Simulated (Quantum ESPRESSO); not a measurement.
# HfO2 (Fm-3m): a volume series of phonon spectra, part 4 of 8

Wanted: mode Grüneisen parameters of HfO2 and a free-energy fit over volumes.

Quantum ESPRESSO 7.5; DFT LDA, scalar-relativistic, plane waves, GBRV ultrasoft pseudopotentials.

So far. Step 3 (Relaxation): After the last step pw.x solved the final cell once more on a basis chosen for it, which moves the energy without moving the atoms. Step 4 (Self-consistent run): On a basis chosen for the relaxed cell the pressure is -0.005 GPa, small enough for phonons.

### 5. Born charges and dielectric tensor

In a polar crystal the Born charges and ε∞ give the long-range dipole term that a finite supercell misses. They are those of this k-mesh and were not tested on a denser one; where the gap is small they converge slowly, and the LO modes with them.

Contents of ph.in:

```
phonons
&inputph
   prefix = 'x'
   outdir = './tmp'
   fildyn = 'x.dyn'
   tr2_ph = 1.0d-18
   epsil = .true.
/
0.000000000 0.000000000 0.000000000
```

Contents of scf.in:

```
&control
   calculation = 'scf'
   prefix = 'x'
   outdir = './tmp'
   pseudo_dir = './pseudo'
   tprnfor = .true.
   tstress = .true.
/
&system
   ibrav = 0
   nat = 3
   ntyp = 2
   ecutwfc = 45.0
   ecutrho = 270.0
   occupations = 'fixed'
   nbnd = 14
/
&electrons
   conv_thr = 1.0d-12
   mixing_beta = 0.7
   electron_maxstep = 100
/
ATOMIC_SPECIES
 Hf    178.4900  Hf.upf
 O      15.9990  O.upf
CELL_PARAMETERS angstrom
     0.000000000    2.494631224    2.494631224
     2.494631224    0.000000000    2.494631224
     2.494631224    2.494631224    0.000000000
ATOMIC_POSITIONS crystal
 Hf     0.000000000   0.000000000   0.000000000
 O      0.250000000   0.250000000   0.250000000
 O      0.750000000   0.750000000   0.750000000
K_POINTS automatic
 8 8 8 0 0 0
```

Command:

```console
OMP_NUM_THREADS=1 mpirun -n 8 ph.x -nk 8 -in ph.in > ph.out
```

The program printed:

```text
[banner, memory and clock lines left out]
Program PHONON v.7.5

     ./tmp/x.save/

     IMPORTANT: XC functional enforced from input :
     Exchange-correlation= PZ
                           (   1   1   0   0   0   0   0)
     Any further DFT definition will be discarded
     Please, verify this is what you really want

     G-vector sticks info

     negative rho (up, down):  1.166E-01 0.000E+00
     Reading collected, re-writing distributed wavefunctions in ./tmp/

     Number and degeneracy of irreps per q-point
       N         xq(1)         xq(2)         xq(3)   N irreps
       1   0.000000000   0.000000000   0.000000000       3
        3   3   3

     Calculation of q =    0.0000000   0.0000000   0.0000000

     phonons

     bravais-lattice index     =            0
     lattice parameter (alat)  =       6.6668  a.u.
     unit-cell volume          =     209.5297 (a.u.)^3
     number of atoms/cell      =            3
     number of atomic types    =            2
     kinetic-energy cut-off    =      45.0000  Ry
     charge density cut-off    =     270.0000  Ry
     convergence threshold     =      1.0E-18
     beta                      =       0.7000
     number of iterations used =            4
     Exchange-correlation= PZ
                           (   1   1   0   0   0   0   0)

     celldm(1)=    6.66684  celldm(2)=    0.00000  celldm(3)=    0.00000
     celldm(4)=    0.00000  celldm(5)=    0.00000  celldm(6)=    0.00000

     crystal axes: (cart. coord. in units of alat)
               a(1) = (  0.0000  0.7071  0.7071 )
               a(2) = (  0.7071  0.0000  0.7071 )
               a(3) = (  0.7071  0.7071  0.0000 )

     reciprocal axes: (cart. coord. in units 2 pi/alat)
               b(1) = ( -0.7071  0.7071  0.7071 )
               b(2) = (  0.7071 -0.7071  0.7071 )
               b(3) = (  0.7071  0.7071 -0.7071 )

     Atoms inside the unit cell:

     Cartesian axes

     site n.  atom      mass           positions (alat units)
        1  Hf    178.4900   tau(    1) = (    0.00000    0.00000    0.00000  )
        2  O      15.9990   tau(    2) = (    0.35355    0.35355    0.35355  )
        3  O      15.9990   tau(    3) = (    1.06066    1.06066    1.06066  )

     Computing dynamical matrix for
                    q = (   0.0000000   0.0000000   0.0000000 )

     49 Sym.Ops. (with q -> -q+G )

     G cutoff =  303.9796  (  15593 G-vectors)     FFT grid: ( 36, 36, 36)
     G cutoff =  202.6531  (   8609 G-vectors)  smooth grid: ( 30, 30, 30)
     number of k points=    29
                       cart. coord. in units 2pi/alat
        k(    1) = (   0.0000000   0.0000000   0.0000000), wk =   0.0039062
        k(    2) = (   0.0883883   0.0883883  -0.0883883), wk =   0.0312500
        k(    3) = (   0.1767767   0.1767767  -0.1767767), wk =   0.0312500
        k(    4) = (   0.2651650   0.2651650  -0.2651650), wk =   0.0312500
        k(    5) = (  -0.3535534  -0.3535534   0.3535534), wk =   0.0156250
        k(    6) = (   0.1767767   0.0000000   0.0000000), wk =   0.0234375
        k(    7) = (   0.2651650   0.0883883  -0.0883883), wk =   0.0937500
        k(    8) = (   0.3535534   0.1767767  -0.1767767), wk =   0.0937500
        k(    9) = (  -0.2651650  -0.4419417   0.4419417), wk =   0.0937500
        k(   10) = (  -0.1767767  -0.3535534   0.3535534), wk =   0.0937500
        k(   11) = (  -0.0883883  -0.2651650   0.2651650), wk =   0.0937500
        k(   12) = (   0.0000000  -0.1767767   0.1767767), wk =   0.0468750
        k(   13) = (   0.3535534   0.0000000   0.0000000), wk =   0.0234375
        k(   14) = (   0.4419417   0.0883883  -0.0883883), wk =   0.0937500
        k(   15) = (  -0.1767767  -0.5303301   0.5303301), wk =   0.0937500
        k(   16) = (  -0.0883883  -0.4419417   0.4419417), wk =   0.0937500
[...]
k(   22) = (   0.3535534   0.1767767   0.0000000), wk =   0.0937500
        k(   23) = (  -0.2651650  -0.4419417   0.6187184), wk =   0.1875000
        k(   24) = (  -0.1767767  -0.3535534   0.5303301), wk =   0.0937500
        k(   25) = (  -0.1767767  -0.5303301   0.7071068), wk =   0.0937500
        k(   26) = (  -0.0883883  -0.4419417   0.6187184), wk =   0.1875000
        k(   27) = (   0.0000000  -0.3535534   0.5303301), wk =   0.0937500
        k(   28) = (  -0.7071068   0.1767767  -0.0000000), wk =   0.0468750
        k(   29) = (  -0.7071068   0.3535534   0.0000000), wk =   0.0234375

     PseudoPot. # 1 for Hf read from file:
     ./pseudo/Hf.upf
     Pseudo is Ultrasoft + core correction, Zval = 12.0
     Using radial grid of  921 points,  8 beta functions with:
                l(1) =   0
                l(2) =   0
                l(3) =   0
                l(4) =   1
                l(5) =   1
                l(6) =   2
                l(7) =   2
                l(8) =   3
     Q(r) pseudized with  6 coefficients,  rinner =    1.200   1.200   1.200
                                                       1.200   1.200   1.200
                                                       1.200

     PseudoPot. # 2 for O  read from file:
     ./pseudo/O.upf
     Pseudo is Ultrasoft + core correction, Zval =  6.0
     Using radial grid of  737 points,  5 beta functions with:
                l(1) =   0
                l(2) =   0
                l(3) =   1
                l(4) =   1
                l(5) =   2
     Q(r) pseudized with  8 coefficients,  rinner =    0.900   0.900   0.900
                                                       0.900   0.900

     Mode symmetry, O_h (m-3m)  point group:

     Electric field:
     Dielectric constant
     Born effective charges as d Force / d E

     Atomic displacements:
     There are    3 irreducible representations

     Representation     1      3 modes -  To be done

     Representation     2      3 modes -  To be done

     Representation     3      3 modes -  To be done

     Alpha used in Ewald sum =   2.6000

     negative rho (up, down):  1.166E-01 0.000E+00

     Electric Fields Calculation

      thresh= 1.000E-02 alpha_mix =  0.700 |ddv_scf|^2 =  3.962E-08

      thresh= 1.990E-05 alpha_mix =  0.700 |ddv_scf|^2 =  6.201E-10

      thresh= 2.490E-06 alpha_mix =  0.700 |ddv_scf|^2 =  2.726E-11

      thresh= 5.221E-07 alpha_mix =  0.700 |ddv_scf|^2 =  1.019E-12

      thresh= 1.009E-07 alpha_mix =  0.700 |ddv_scf|^2 =  2.423E-14

      thresh= 1.557E-08 alpha_mix =  0.700 |ddv_scf|^2 =  4.517E-17

      thresh= 6.721E-10 alpha_mix =  0.700 |ddv_scf|^2 =  2.287E-18

      thresh= 1.512E-10 alpha_mix =  0.700 |ddv_scf|^2 =  6.352E-21

     End of electric fields calculation

          Dielectric constant in cartesian axis

          (       5.279506045      -0.000000000      -0.000000000 )
          (      -0.000000000       5.279506045      -0.000000000 )
          (      -0.000000000      -0.000000000       5.279506045 )

          Effective charges (d Force / dE) in cartesian axis without acoustic sum rule applied (asr)

           atom    1  Hf    Mean Z*:        5.54477
      Ex  (        5.54477       -0.00000        0.00000 )
      Ey  (       -0.00000        5.54477        0.00000 )
      Ez  (        0.00000        0.00000        5.54477 )
           atom    2  O     Mean Z*:       -2.77296
      Ex  (       -2.77296       -0.00000       -0.00000 )
      Ey  (       -0.00000       -2.77296       -0.00000 )
      Ez  (       -0.00000       -0.00000       -2.77296 )
           atom    3  O     Mean Z*:       -2.77296
      Ex  (       -2.77296       -0.00000       -0.00000 )
      Ey  (       -0.00000       -2.77296        0.00000 )
      Ez  (       -0.00000       -0.00000       -2.77296 )

          Effective charges Sum: Mean:       -0.00115
             -0.00115       -0.00000       -0.00000
             -0.00000       -0.00115       -0.00000
             -0.00000       -0.00000       -0.00115

          Effective charges (d Force / dE) in cartesian axis with asr applied:
           atom    1  Hf    Mean Z*:        5.54515
      E*x (        5.54515        0.00000        0.00000 )
      E*y (        0.00000        5.54515        0.00000 )
      E*z (        0.00000        0.00000        5.54515 )
           atom    2  O     Mean Z*:       -2.77258
      E*x (       -2.77258       -0.00000       -0.00000 )
      E*y (       -0.00000       -2.77258       -0.00000 )
      E*z (       -0.00000       -0.00000       -2.77258 )
           atom    3  O     Mean Z*:       -2.77258
      E*x (       -2.77258       -0.00000       -0.00000 )
      E*y (       -0.00000       -2.77258        0.00000 )
      E*z (       -0.00000       -0.00000       -2.77258 )

     Representation #   1 modes #   1   2   3

     Self-consistent Calculation

      thresh= 1.000E-02 alpha_mix =  0.700 |ddv_scf|^2 =  1.526E-06

      thresh= 1.235E-04 alpha_mix =  0.700 |ddv_scf|^2 =  4.053E-08

      thresh= 2.013E-05 alpha_mix =  0.700 |ddv_scf|^2 =  2.346E-11

      thresh= 4.843E-07 alpha_mix =  0.700 |ddv_scf|^2 =  1.508E-13

      thresh= 3.883E-08 alpha_mix =  0.700 |ddv_scf|^2 =  3.999E-16

      thresh= 2.000E-09 alpha_mix =  0.700 |ddv_scf|^2 =  8.158E-18

      thresh= 2.856E-10 alpha_mix =  0.700 |ddv_scf|^2 =  7.003E-20

     End of self-consistent calculation

     Convergence has been achieved

     Representation #   2 modes #   4   5   6

     Self-consistent Calculation

      thresh= 1.000E-02 alpha_mix =  0.700 |ddv_scf|^2 =  6.902E-07

[...]
thresh= 4.638E-10 alpha_mix =  0.700 |ddv_scf|^2 =  3.182E-19

     End of self-consistent calculation

     Convergence has been achieved

     Representation #   3 modes #   7   8   9

     Self-consistent Calculation

      thresh= 1.000E-02 alpha_mix =  0.700 |ddv_scf|^2 =  1.265E-06

      thresh= 1.125E-04 alpha_mix =  0.700 |ddv_scf|^2 =  4.664E-08

      thresh= 2.160E-05 alpha_mix =  0.700 |ddv_scf|^2 =  1.231E-09

      thresh= 3.509E-06 alpha_mix =  0.700 |ddv_scf|^2 =  7.883E-12

      thresh= 2.808E-07 alpha_mix =  0.700 |ddv_scf|^2 =  1.498E-14

      thresh= 1.224E-08 alpha_mix =  0.700 |ddv_scf|^2 =  2.247E-16

      thresh= 1.499E-09 alpha_mix =  0.700 |ddv_scf|^2 =  9.019E-19

     End of self-consistent calculation

     Convergence has been achieved

     Number of q in the star =    1
     List of q in the star:
          1   0.000000000   0.000000000   0.000000000

          Dielectric constant in cartesian axis

          (       5.279506045      -0.000000000      -0.000000000 )
          (      -0.000000000       5.279506045      -0.000000000 )
          (      -0.000000000      -0.000000000       5.279506045 )

          Effective charges (d Force / dE) in cartesian axis without acoustic sum rule applied (asr)

           atom    1  Hf    Mean Z*:        5.54477
      Ex  (        5.54477       -0.00000        0.00000 )
      Ey  (       -0.00000        5.54477        0.00000 )
      Ez  (        0.00000        0.00000        5.54477 )
           atom    2  O     Mean Z*:       -2.77296
      Ex  (       -2.77296       -0.00000       -0.00000 )
      Ey  (       -0.00000       -2.77296       -0.00000 )
      Ez  (       -0.00000       -0.00000       -2.77296 )
           atom    3  O     Mean Z*:       -2.77296
      Ex  (       -2.77296       -0.00000       -0.00000 )
      Ey  (       -0.00000       -2.77296        0.00000 )
      Ez  (       -0.00000       -0.00000       -2.77296 )

          Effective charges Sum: Mean:       -0.00115
             -0.00115       -0.00000       -0.00000
             -0.00000       -0.00115       -0.00000
             -0.00000       -0.00000       -0.00115

          Effective charges (d Force / dE) in cartesian axis with asr applied:
           atom    1  Hf    Mean Z*:        5.54515
      E*x (        5.54515        0.00000        0.00000 )
      E*y (        0.00000        5.54515        0.00000 )
      E*z (        0.00000        0.00000        5.54515 )
           atom    2  O     Mean Z*:       -2.77258
      E*x (       -2.77258       -0.00000       -0.00000 )
      E*y (       -0.00000       -2.77258       -0.00000 )
      E*z (       -0.00000       -0.00000       -2.77258 )
           atom    3  O     Mean Z*:       -2.77258
      E*x (       -2.77258       -0.00000       -0.00000 )
      E*y (       -0.00000       -2.77258        0.00000 )
      E*z (       -0.00000       -0.00000       -2.77258 )

     Diagonalizing the dynamical matrix

     q = (    0.000000000   0.000000000   0.000000000 )

 **************************************************************************
     freq (    1) =      -0.220043 [THz] =      -7.339856 [cm-1]
     freq (    2) =      -0.220043 [THz] =      -7.339856 [cm-1]
     freq (    3) =      -0.220043 [THz] =      -7.339856 [cm-1]
     freq (    4) =       7.875498 [THz] =     262.698323 [cm-1]
     freq (    5) =       7.875498 [THz] =     262.698323 [cm-1]
     freq (    6) =       7.875498 [THz] =     262.698323 [cm-1]
     freq (    7) =      18.124534 [THz] =     604.569373 [cm-1]
     freq (    8) =      18.124534 [THz] =     604.569373 [cm-1]
     freq (    9) =      18.124534 [THz] =     604.569373 [cm-1]
 **************************************************************************

     Mode symmetry, O_h (m-3m)  point group:

     freq (   1-   3) =         -7.3  [cm-1]   --> T_1u G_15  G_4- I
     freq (   4-   6) =        262.7  [cm-1]   --> T_1u G_15  G_4- I
     freq (   7-   9) =        604.6  [cm-1]   --> T_2g G_25' G_5+ R
```

Wall time 65 s (8 MPI ranks of Arm Neoverse V1, shared host); 8.6 min of CPU time.

ε∞:

```
5.28 0.00 0.00
0.00 5.28 0.00
0.00 0.00 5.28
```

Born charge (rows field, columns displacement), before the sum rule (e), principal values of the symmetric part by kind of site:

```
atom  atoms with these values    low  middle   high   mean
 Hf1                        1   5.54    5.54   5.54   5.54
  O2                        2  -2.77   -2.77  -2.77  -2.77
```

In full for Hf1:

```
5.54 0.00 0.00
0.00 5.54 0.00
0.00 0.00 5.54
```

The Born charges sum to zero within 0.0011 e; the rest is removed before use. Acoustic frequencies in this log differ from zero by the error of the sum rule, which ph.x does not impose.

[end of part 4 of 8]

[Logs are printed without paths, hosts, clocks, repeated set-up lines and the standing remarks that a program may print on its own settings, such as how far it seeks lower states.]

[Hosts, paths, dates, database ids (printed as entryN), source tags and the programs' standing remarks are cut or masked in the printed files.]

[A step with changed settings may run another functional than the one named; its input shows which.]

[Of the runs on displaced cells, only some may be shown.]
